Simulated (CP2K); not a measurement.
# Inner-shell spectrum of chloropyrazine, part 2 of 2

Wanted: line positions and strengths at the Cl L₂,₃ edge of chloropyrazine.

CP2K 2026.2; core excitations of chloropyrazine by linear-response TDDFT with core-valence separation.

So far. Step 2 (Geometry): The optimisation converged. Bond lengths (Å): Cl1–C2 1.746, C2–C3 1.404, C2–N7 1.325, C3–N4 1.337, N4–C5 1.345, C5–C6 1.394, C6–N7 1.346, C–H 1.091. Step 4 (GW2X correction, Cl L₂,₃ edge): The lowest line over the strength cut lies at 202.98 eV, against 199.39 eV (PBEh(45%), aug-pc-1).

### 5. Another functional, Cl L₂,₃ edge

Level of this step: core excitations by linear-response TDDFT with core-valence separation, all-electron GAPW, PBE0, spin-orbit coupling (CP2K).

Changed: functional from PBEh(45%) to PBE0.

run.inp

```
&GLOBAL
  PROJECT mol
  RUN_TYPE ENERGY
  PRINT_LEVEL LOW
  PREFERRED_DIAG_LIBRARY SCALAPACK
&END GLOBAL
&FORCE_EVAL
  &DFT
    BASIS_SET_FILE_NAME EMSL_BASIS_SETS
    POTENTIAL_FILE_NAME POTENTIAL
    AUTO_BASIS RI_XAS MEDIUM
    CHARGE 0
    &MGRID
      CUTOFF 300
      REL_CUTOFF 50
      NGRIDS 5
    &END MGRID
    &QS
      METHOD GAPW
    &END QS
    &POISSON
      PERIODIC NONE
      PSOLVER WAVELET
    &END POISSON
    &SCF
      SCF_GUESS ATOMIC
      EPS_SCF 1.0E-07
      MAX_SCF 60
    &END SCF
    &RELATIVISTIC
      METHOD ZORA
      ZORA_TYPE MP
      TRANSFORMATION ATOM
    &END RELATIVISTIC
    &XC
      &XC_FUNCTIONAL
        &HYB_GGA_XC_PBEH
        &END HYB_GGA_XC_PBEH
      &END XC_FUNCTIONAL
      &HF
        FRACTION 0.25
        &MEMORY
          MAX_MEMORY 4800
        &END MEMORY
      &END HF
    &END XC
    &XAS_TDP
      &DONOR_STATES
        DEFINE_EXCITED BY_INDEX
        ATOM_LIST 1
        STATE_TYPES 2p
        N_SEARCH 11
        LOCALIZE
      &END DONOR_STATES
      TAMM_DANCOFF T
      N_EXCITED 16
      EXCITATIONS RCS_SINGLET
      EXCITATIONS RCS_TRIPLET
      SOC
      GRID Cl 150 200
      &KERNEL
        RI_REGION 3
        &XC_FUNCTIONAL
          &HYB_GGA_XC_PBEH
          &END HYB_GGA_XC_PBEH
        &END XC_FUNCTIONAL
        &EXACT_EXCHANGE
          FRACTION 0.25
        &END EXACT_EXCHANGE
      &END KERNEL
    &END XAS_TDP
    &LOCALIZE
    &END LOCALIZE
  &END DFT
  &SUBSYS
    &CELL
      ABC 13 13 13
      PERIODIC NONE
    &END CELL
    &TOPOLOGY
      &CENTER_COORDINATES
      &END CENTER_COORDINATES
    &END TOPOLOGY
    &COORD
      Cl    2.569827   -1.552264   -0.094721
      C     1.062366   -0.671891   -0.044250
      C     1.087397    0.714444    0.179012
      N    -0.049002    1.416217    0.230248
      C    -1.193619    0.732692    0.051661
      C    -1.197735   -0.642918   -0.176186
      N    -0.057819   -1.356766   -0.220551
      H     2.028829    1.250526    0.311992
      H    -2.122638    1.304502    0.092787
      H    -2.127605   -1.194542   -0.329992
    &END COORD
    &KIND Cl
      BASIS_SET aug-pc-1
      POTENTIAL ALL
    &END KIND
    &KIND C
      BASIS_SET aug-pc-1
      POTENTIAL ALL
    &END KIND
    &KIND N
      BASIS_SET aug-pc-1
      POTENTIAL ALL
    &END KIND
    &KIND H
      BASIS_SET aug-pc-1
      POTENTIAL ALL
    &END KIND
  &END SUBSYS
&END FORCE_EVAL
```

Started as:

```bash
$ OMP_NUM_THREADS=2 cp2k.psmp -i run.inp -o run.out
```

Numbers of over 12 decimals in the logs are rounded to 6 here.

Output:

```text
 [... SCF ...]
 Total energy:                                              -725.617767
 [...]
  # Start of calculations for donor state of type 2p for atom   1 of kind Cl
    The following localized MO(s) have been associated with the donor state(s)
    based on the overlap with the components of a minimal STO basis:
                                             Spin   MO index     overlap(sum)
                                                1          9          1.51682
[...]
1        11      1.001
    Calculations done:
    First singlet XAS excitation energy (eV):                195.036333
    First triplet XAS excitation energy (eV):                195.027386
    First SOC XAS excitation energy (eV):                    194.504239
  !===========================================================================!
  !     End of TDDFPT driven X-rays absorption spectroscopy calculations      !
  !===========================================================================!
 ENERGY| Total FORCE_EVAL ( QS ) energy [hartree]           -725.617767
```

It took 78 s on 2 threads of Arm Neoverse V1, shared host; peak memory 2 GiB; 2.3 min of CPU time.

The lowest line over the strength cut lies at 195.17 eV, against 199.39 eV (PBEh(45%), aug-pc-1).

### 6. GW2X on another functional, Cl L₂,₃ edge

Changed: functional from PBEh(45%) to PBE0 and GW2X switched on. The orbitals of the earlier run with this functional and basis are copied in, so most of the SCF is skipped.

run.inp

```
&GLOBAL
  PROJECT mol
  RUN_TYPE ENERGY
  PRINT_LEVEL LOW
  PREFERRED_DIAG_LIBRARY SCALAPACK
&END GLOBAL
&FORCE_EVAL
  &DFT
    BASIS_SET_FILE_NAME EMSL_BASIS_SETS
    POTENTIAL_FILE_NAME POTENTIAL
    AUTO_BASIS RI_XAS MEDIUM
    CHARGE 0
    &MGRID
      CUTOFF 300
      REL_CUTOFF 50
      NGRIDS 5
    &END MGRID
    &QS
      METHOD GAPW
    &END QS
    &POISSON
      PERIODIC NONE
      PSOLVER WAVELET
    &END POISSON
    &SCF
      SCF_GUESS RESTART
      EPS_SCF 1.0E-07
      MAX_SCF 60
    &END SCF
    &RELATIVISTIC
      METHOD ZORA
      ZORA_TYPE MP
      TRANSFORMATION ATOM
    &END RELATIVISTIC
    &XC
      &XC_FUNCTIONAL
        &HYB_GGA_XC_PBEH
        &END HYB_GGA_XC_PBEH
      &END XC_FUNCTIONAL
      &HF
        FRACTION 0.25
        &MEMORY
          MAX_MEMORY 4800
        &END MEMORY
      &END HF
    &END XC
    &XAS_TDP
      &DONOR_STATES
        DEFINE_EXCITED BY_INDEX
        ATOM_LIST 1
        STATE_TYPES 2p
        N_SEARCH 11
        LOCALIZE
      &END DONOR_STATES
      TAMM_DANCOFF T
      N_EXCITED 16
      EXCITATIONS RCS_SINGLET
      EXCITATIONS RCS_TRIPLET
      SOC
      GRID Cl 150 200
      &KERNEL
        RI_REGION 3
        &XC_FUNCTIONAL
          &HYB_GGA_XC_PBEH
          &END HYB_GGA_XC_PBEH
        &END XC_FUNCTIONAL
        &EXACT_EXCHANGE
          FRACTION 0.25
        &END EXACT_EXCHANGE
      &END KERNEL
      &GW2X
      &END GW2X
    &END XAS_TDP
    &LOCALIZE
    &END LOCALIZE
  &END DFT
  &SUBSYS
    &CELL
      ABC 13 13 13
      PERIODIC NONE
    &END CELL
    &TOPOLOGY
      &CENTER_COORDINATES
      &END CENTER_COORDINATES
    &END TOPOLOGY
    &COORD
      Cl    2.569827   -1.552264   -0.094721
      C     1.062366   -0.671891   -0.044250
      C     1.087397    0.714444    0.179012
      N    -0.049002    1.416217    0.230248
      C    -1.193619    0.732692    0.051661
      C    -1.197735   -0.642918   -0.176186
      N    -0.057819   -1.356766   -0.220551
      H     2.028829    1.250526    0.311992
      H    -2.122638    1.304502    0.092787
      H    -2.127605   -1.194542   -0.329992
    &END COORD
    &KIND Cl
      BASIS_SET aug-pc-1
      POTENTIAL ALL
    &END KIND
    &KIND C
      BASIS_SET aug-pc-1
      POTENTIAL ALL
    &END KIND
    &KIND N
      BASIS_SET aug-pc-1
      POTENTIAL ALL
    &END KIND
    &KIND H
      BASIS_SET aug-pc-1
      POTENTIAL ALL
    &END KIND
  &END SUBSYS
&END FORCE_EVAL
```

Output:

```text
 [... SCF ...]
 Total energy:                                              -725.617767
 [...]
  # Start of calculations for donor state of type 2p for atom   1 of kind Cl
    The following localized MO(s) have been associated with the donor state(s)
    based on the overlap with the components of a minimal STO basis:
                                             Spin   MO index     overlap(sum)
                                                1          9          1.51682
[...]
First SOC XAS excitation energy (eV):                    203.913170
    Ionization potentials for XPS (GW2X + SOC):              208.748748
                                                             207.366875
                                                             207.209961
  !===========================================================================!
  !     End of TDDFPT driven X-rays absorption spectroscopy calculations      !
  !===========================================================================!
 ENERGY| Total FORCE_EVAL ( QS ) energy [hartree]           -723.688987
```

It took 28 s on 2 threads; peak memory 2.1 GiB; 48 s of CPU time.

The closing ENERGY line (-723.689 Ha) differs from the SCF total energy (-725.618 Ha); it is printed after the GW2X step and isn't used here.

The lowest line over the strength cut lies at 204.65 eV, against 199.39 eV (PBEh(45%), aug-pc-1).

Core ionisation energies at this level: Cl1 207.21/207.37/208.75 eV; the 2p½ level lies 1.46 eV above the 2p3/2 pair.

### 7. Another basis, Cl L₂,₃ edge

Changed: basis from aug-pc-1 to pc-1.

run.inp

```
&GLOBAL
  PROJECT mol
  RUN_TYPE ENERGY
  PRINT_LEVEL LOW
  PREFERRED_DIAG_LIBRARY SCALAPACK
&END GLOBAL
&FORCE_EVAL
  &DFT
    BASIS_SET_FILE_NAME EMSL_BASIS_SETS
    POTENTIAL_FILE_NAME POTENTIAL
    AUTO_BASIS RI_XAS MEDIUM
    CHARGE 0
    &MGRID
      CUTOFF 300
      REL_CUTOFF 50
      NGRIDS 5
    &END MGRID
    &QS
      METHOD GAPW
    &END QS
    &POISSON
      PERIODIC NONE
      PSOLVER WAVELET
    &END POISSON
    &SCF
      SCF_GUESS ATOMIC
      EPS_SCF 1.0E-07
      MAX_SCF 60
    &END SCF
    &RELATIVISTIC
      METHOD ZORA
      ZORA_TYPE MP
      TRANSFORMATION ATOM
    &END RELATIVISTIC
    &XC
      &XC_FUNCTIONAL
        &HYB_GGA_XC_PBEH
          _BETA 0.45
        &END HYB_GGA_XC_PBEH
      &END XC_FUNCTIONAL
      &HF
        FRACTION 0.45
        &MEMORY
          MAX_MEMORY 4800
        &END MEMORY
      &END HF
    &END XC
    &XAS_TDP
      &DONOR_STATES
        DEFINE_EXCITED BY_INDEX
        ATOM_LIST 1
        STATE_TYPES 2p
        N_SEARCH 11
        LOCALIZE
      &END DONOR_STATES
      TAMM_DANCOFF T
      N_EXCITED 16
      EXCITATIONS RCS_SINGLET
      EXCITATIONS RCS_TRIPLET
      SOC
      GRID Cl 150 200
      &KERNEL
        RI_REGION 3
        &XC_FUNCTIONAL
          &HYB_GGA_XC_PBEH
            _BETA 0.45
          &END HYB_GGA_XC_PBEH
        &END XC_FUNCTIONAL
        &EXACT_EXCHANGE
          FRACTION 0.45
        &END EXACT_EXCHANGE
      &END KERNEL
    &END XAS_TDP
    &LOCALIZE
    &END LOCALIZE
  &END DFT
  &SUBSYS
    &CELL
      ABC 13 13 13
      PERIODIC NONE
    &END CELL
    &TOPOLOGY
      &CENTER_COORDINATES
      &END CENTER_COORDINATES
    &END TOPOLOGY
    &COORD
      Cl    2.569827   -1.552264   -0.094721
      C     1.062366   -0.671891   -0.044250
      C     1.087397    0.714444    0.179012
      N    -0.049002    1.416217    0.230248
      C    -1.193619    0.732692    0.051661
      C    -1.197735   -0.642918   -0.176186
      N    -0.057819   -1.356766   -0.220551
      H     2.028829    1.250526    0.311992
      H    -2.122638    1.304502    0.092787
      H    -2.127605   -1.194542   -0.329992
    &END COORD
    &KIND Cl
      BASIS_SET pc-1
      POTENTIAL ALL
    &END KIND
    &KIND C
      BASIS_SET pc-1
      POTENTIAL ALL
    &END KIND
    &KIND N
      BASIS_SET pc-1
      POTENTIAL ALL
    &END KIND
    &KIND H
      BASIS_SET pc-1
      POTENTIAL ALL
    &END KIND
  &END SUBSYS
&END FORCE_EVAL
```

Output:

```text
 [... SCF ...]
 Total energy:                                              -725.624852
 [...]
  # Start of calculations for donor state of type 2p for atom   1 of kind Cl
    The following localized MO(s) have been associated with the donor state(s)
    based on the overlap with the components of a minimal STO basis:
                                             Spin   MO index     overlap(sum)
                                                1          9          1.52101
[...]
1        11      1.000
    Calculations done:
    First singlet XAS excitation energy (eV):                200.050263
    First triplet XAS excitation energy (eV):                199.785741
    First SOC XAS excitation energy (eV):                    199.265670
  !===========================================================================!
  !     End of TDDFPT driven X-rays absorption spectroscopy calculations      !
  !===========================================================================!
 ENERGY| Total FORCE_EVAL ( QS ) energy [hartree]           -725.624852
```

It took 50 s on 2 threads; peak memory 1.3 GiB.

The lowest line over the strength cut lies at 199.43 eV, against 199.39 eV (PBEh(45%), aug-pc-1).

```csv
atom,energy (eV),states,"strength, one atom"
Cl1 (bonded to C),199.43,2,0.0079
,200.95,2,0.0056
,204.32,1,0.0003
,204.46,3,0.0003
```

### 8. Another input, Cl L₂,₃ edge

In this try the input is made faulty on purpose, to show what that does.

run.inp

```
&GLOBAL
  PROJECT mol
  RUN_TYPE ENERGY
  PRINT_LEVEL LOW
  PREFERRED_DIAG_LIBRARY SCALAPACK
&END GLOBAL
&FORCE_EVAL
  &DFT
    BASIS_SET_FILE_NAME EMSL_BASIS_SETS
    POTENTIAL_FILE_NAME POTENTIAL
    AUTO_BASIS RI_XAS MEDIUM
    CHARGE 0
    &MGRID
      CUTOFF 300
      REL_CUTOFF 50
      NGRIDS 5
    &END MGRID
    &QS
      METHOD GAPW
    &END QS
    &POISSON
      PERIODIC NONE
      PSOLVER WAVELET
    &END POISSON
    &SCF
      SCF_GUESS ATOMIC
      EPS_SCF 1.0E-07
      MAX_SCF 60
    &END SCF
    &RELATIVISTIC
      METHOD ZORA
      ZORA_TYPE MP
      TRANSFORMATION ATOM
    &END RELATIVISTIC
    &XC
      &XC_FUNCTIONAL
        &HYB_GGA_XC_PBEH
          _BETA 0.45
        &END HYB_GGA_XC_PBEH
      &END XC_FUNCTIONAL
      &HF
        FRACTION 0.45
        &MEMORY
          MAX_MEMORY 4800
        &END MEMORY
      &END HF
    &END XC
    &XAS_TDP
      &DONOR_STATES
        DEFINE_EXCITED BY_INDEX
        ATOM_LIST 1
        STATE_TYPES 2p
        N_SEARCH 11
        LOCALIZE
      &END DONOR_STATES
      TAMM_DANCOFF T
      N_EXCITED 16
      EXCITATIONS RCS_SINGLET
      EXCITATIONS RCS_TRIPLET
      SOC
      GRID Cl 150 200
      &KERNEL
        RI_REGION 3
        &XC_FUNCTIONAL
          &HYB_GGA_XC_PBEH
            _BETA 0.45
          &END HYB_GGA_XC_PBEH
        &END XC_FUNCTIONAL
        &EXACT_EXCHANGE
          FRACTION 0.45
        &END EXACT_EXCHANGE
      &END KERNEL
    &END XAS_TDP
    &LOCALIZE
    &END LOCALIZE
  &END DFT
  &SUBSYS
    &CELL
      ABC 7 7 7
      PERIODIC NONE
    &END CELL
    &TOPOLOGY
      &CENTER_COORDINATES
      &END CENTER_COORDINATES
    &END TOPOLOGY
    &COORD
      Cl    2.569827   -1.552264   -0.094721
      C     1.062366   -0.671891   -0.044250
      C     1.087397    0.714444    0.179012
      N    -0.049002    1.416217    0.230248
      C    -1.193619    0.732692    0.051661
      C    -1.197735   -0.642918   -0.176186
      N    -0.057819   -1.356766   -0.220551
      H     2.028829    1.250526    0.311992
      H    -2.122638    1.304502    0.092787
      H    -2.127605   -1.194542   -0.329992
    &END COORD
    &KIND Cl
      BASIS_SET aug-pc-1
      POTENTIAL ALL
    &END KIND
    &KIND C
      BASIS_SET aug-pc-1
      POTENTIAL ALL
    &END KIND
    &KIND N
      BASIS_SET aug-pc-1
      POTENTIAL ALL
    &END KIND
    &KIND H
      BASIS_SET aug-pc-1
      POTENTIAL ALL
    &END KIND
  &END SUBSYS
&END FORCE_EVAL
```

Output:

```text
[banner, memory and clock lines left out]
 [... set-up lines ...]
 [... banner ...]
 TOTAL NUMBERS AND MAXIMUM NUMBERS
  Total number of            - Atomic kinds:                                   4
                             - Atoms:                                         10
                             - Shell sets:                                    71
                             - Shells:                                        80
                             - Primitive Cartesian functions:                134
                             - Cartesian basis functions:                    206
                             - Spherical basis functions:                    192
  Maximum angular momentum of the orbital basis functions:                     2
 SCF PARAMETERS         Density guess:                                    ATOMIC
                        max_scf:                                              60
                        max_scf_history:                                       0
                        max_diis:                                              4
                        eps_scf:                                        1.00E-07
                        eps_scf_history:                                0.00E+00
                        eps_diis:                                       1.00E-01
                        eps_eigval:                                     1.00E-05
                        level_shift [a.u.]:                             0.000000
                        Mixing method:                           DIRECT_P_MIXING
                        No outer SCF
 Extrapolation method: initial_guess
 Number of electrons:                                                         58
 Number of occupied orbitals:                                                 29
 Number of molecular orbitals:                                                29
 Number of orbital functions:                                                192
 Number of independent orbital functions:                                    192
 SCF WAVEFUNCTION OPTIMIZATION
  Step     Update method      Time    Convergence         Total energy    Change
 *** WARNING in pw/ps_wavelet_methods.F:234 :: Density non-zero on the ***
 *** edges of the unit cell: wrong results in WAVELET solver           ***
     1 P_Mix/Diag. 0.40E+00   15.1   486.83197842      -727.7562605049 -7.28E+02
 *** WARNING in pw/ps_wavelet_methods.F:234 :: Density non-zero on the ***
 *** edges of the unit cell: wrong results in WAVELET solver           ***
     2 P_Mix/Diag. 0.40E+00    1.4   380.13127870      -726.9319532565  8.24E-01
 *** WARNING in pw/ps_wavelet_methods.F:234 :: Density non-zero on the ***
 *** edges of the unit cell: wrong results in WAVELET solver           ***
     3 P_Mix/Diag. 0.40E+00    1.4    98.67940316      -726.5591556526  3.73E-01
 *** WARNING in pw/ps_wavelet_methods.F:234 :: Density non-zero on the ***
 *** edges of the unit cell: wrong results in WAVELET solver           ***
     4 P_Mix/Diag. 0.40E+00    1.4   171.90520885      -726.4428691307  1.16E-01
[...]
*** WARNING in pw/ps_wavelet_methods.F:234 :: Density non-zero on the ***
 *** edges of the unit cell: wrong results in WAVELET solver           ***
    59 P_Mix/Diag. 0.40E+00    1.4    94.24448877      -726.1416200501  6.10E-02
 *** WARNING in pw/ps_wavelet_methods.F:234 :: Density non-zero on the ***
 *** edges of the unit cell: wrong results in WAVELET solver           ***
    60 P_Mix/Diag. 0.40E+00    1.4    94.24468593      -726.2026022246 -6.10E-02
  Leaving inner SCF loop after reaching    60 steps.
  Electronic density on regular grids:        -40.3181925369       17.6818074631
  Core density on regular grids:               58.0000000000       -0.0000000000
  Hard and soft densities (Lebedev):         -662.9577264749     -645.2759185320
  Total Rho_soft + Rho1_hard - Rho1_soft      -58.0000004797
  Total charge density (r-space):              -0.0000004797
  Total Rho_soft + Rho0_soft (g-space):        -0.0000010502
  Overlap energy of the core charge distribution:               6.44665e-06
  Self energy of the core charge distribution:               -415.123988
  Core Hamiltonian energy:                                   -311.590570
  Hartree energy:                                             135.991302
  Exchange-correlation energy:                                -11.501496
  Hartree-Fock Exchange energy:                               -27.675735
  GAPW| Exc from hard and soft atomic rho1:                   -24.681426
  GAPW| local Eh = 1 center integrals:                        -71.620696
  Total energy:                                              -726.202602
 *******************************************************************************
 *   ___                                                                       *
 *  /   \                                                                      *
 * [ABORT]                                                                     *
 *  \___/     SCF run NOT converged. To continue the calculation regardless,   *
 *    |             please set the keyword IGNORE_CONVERGENCE_FAILURE.         *
 *  O/|                                                                        *
 * /| |                                                                        *
 * / \                                                            qs_scf.F:702 *
 *******************************************************************************
```

Run time: 98 s. Hardware: 2 threads; peak memory 1.1 GiB.

No converged result was reached; the numbers in the log don't describe the system.

The fault put into the input: the box is far too small for the diffuse states.

### 9. The Cl L₂,₃ edge level by level

```csv
level,exact exchange (%),Cl1 (eV)
PBE0,25,195.3
PBEh(45%),45,199.4
PBE0 + GW2X,25,204.7
PBEh(45%) + GW2X,45,203.0
```

First maxima of the broadened partial spectra.

### 10. Summary of results

```
Cl L₂,₃ edge, leading lines, PBEh(45%) + GW2X : Cl1 202.98 eV
```

Lines are vertical, at one geometry, with no vibrational structure. GW2X ionisation energies and lines can be off by 1 to 2 eV either way, and a good line position may hide errors that cancel. Rydberg lines, and the discretised continuum above threshold, depend on the basis and the box.

[Banner, clock and machine lines of the logs are left out without a mark of their own.]

[Logs are printed without paths, hosts, clocks, repeated set-up lines and the standing remarks that a program may print on its own settings, such as how far it seeks lower states.]

[Hosts, paths, dates, database ids (printed as entryN), source tags and the programs' standing remarks are cut or masked in the printed files.]
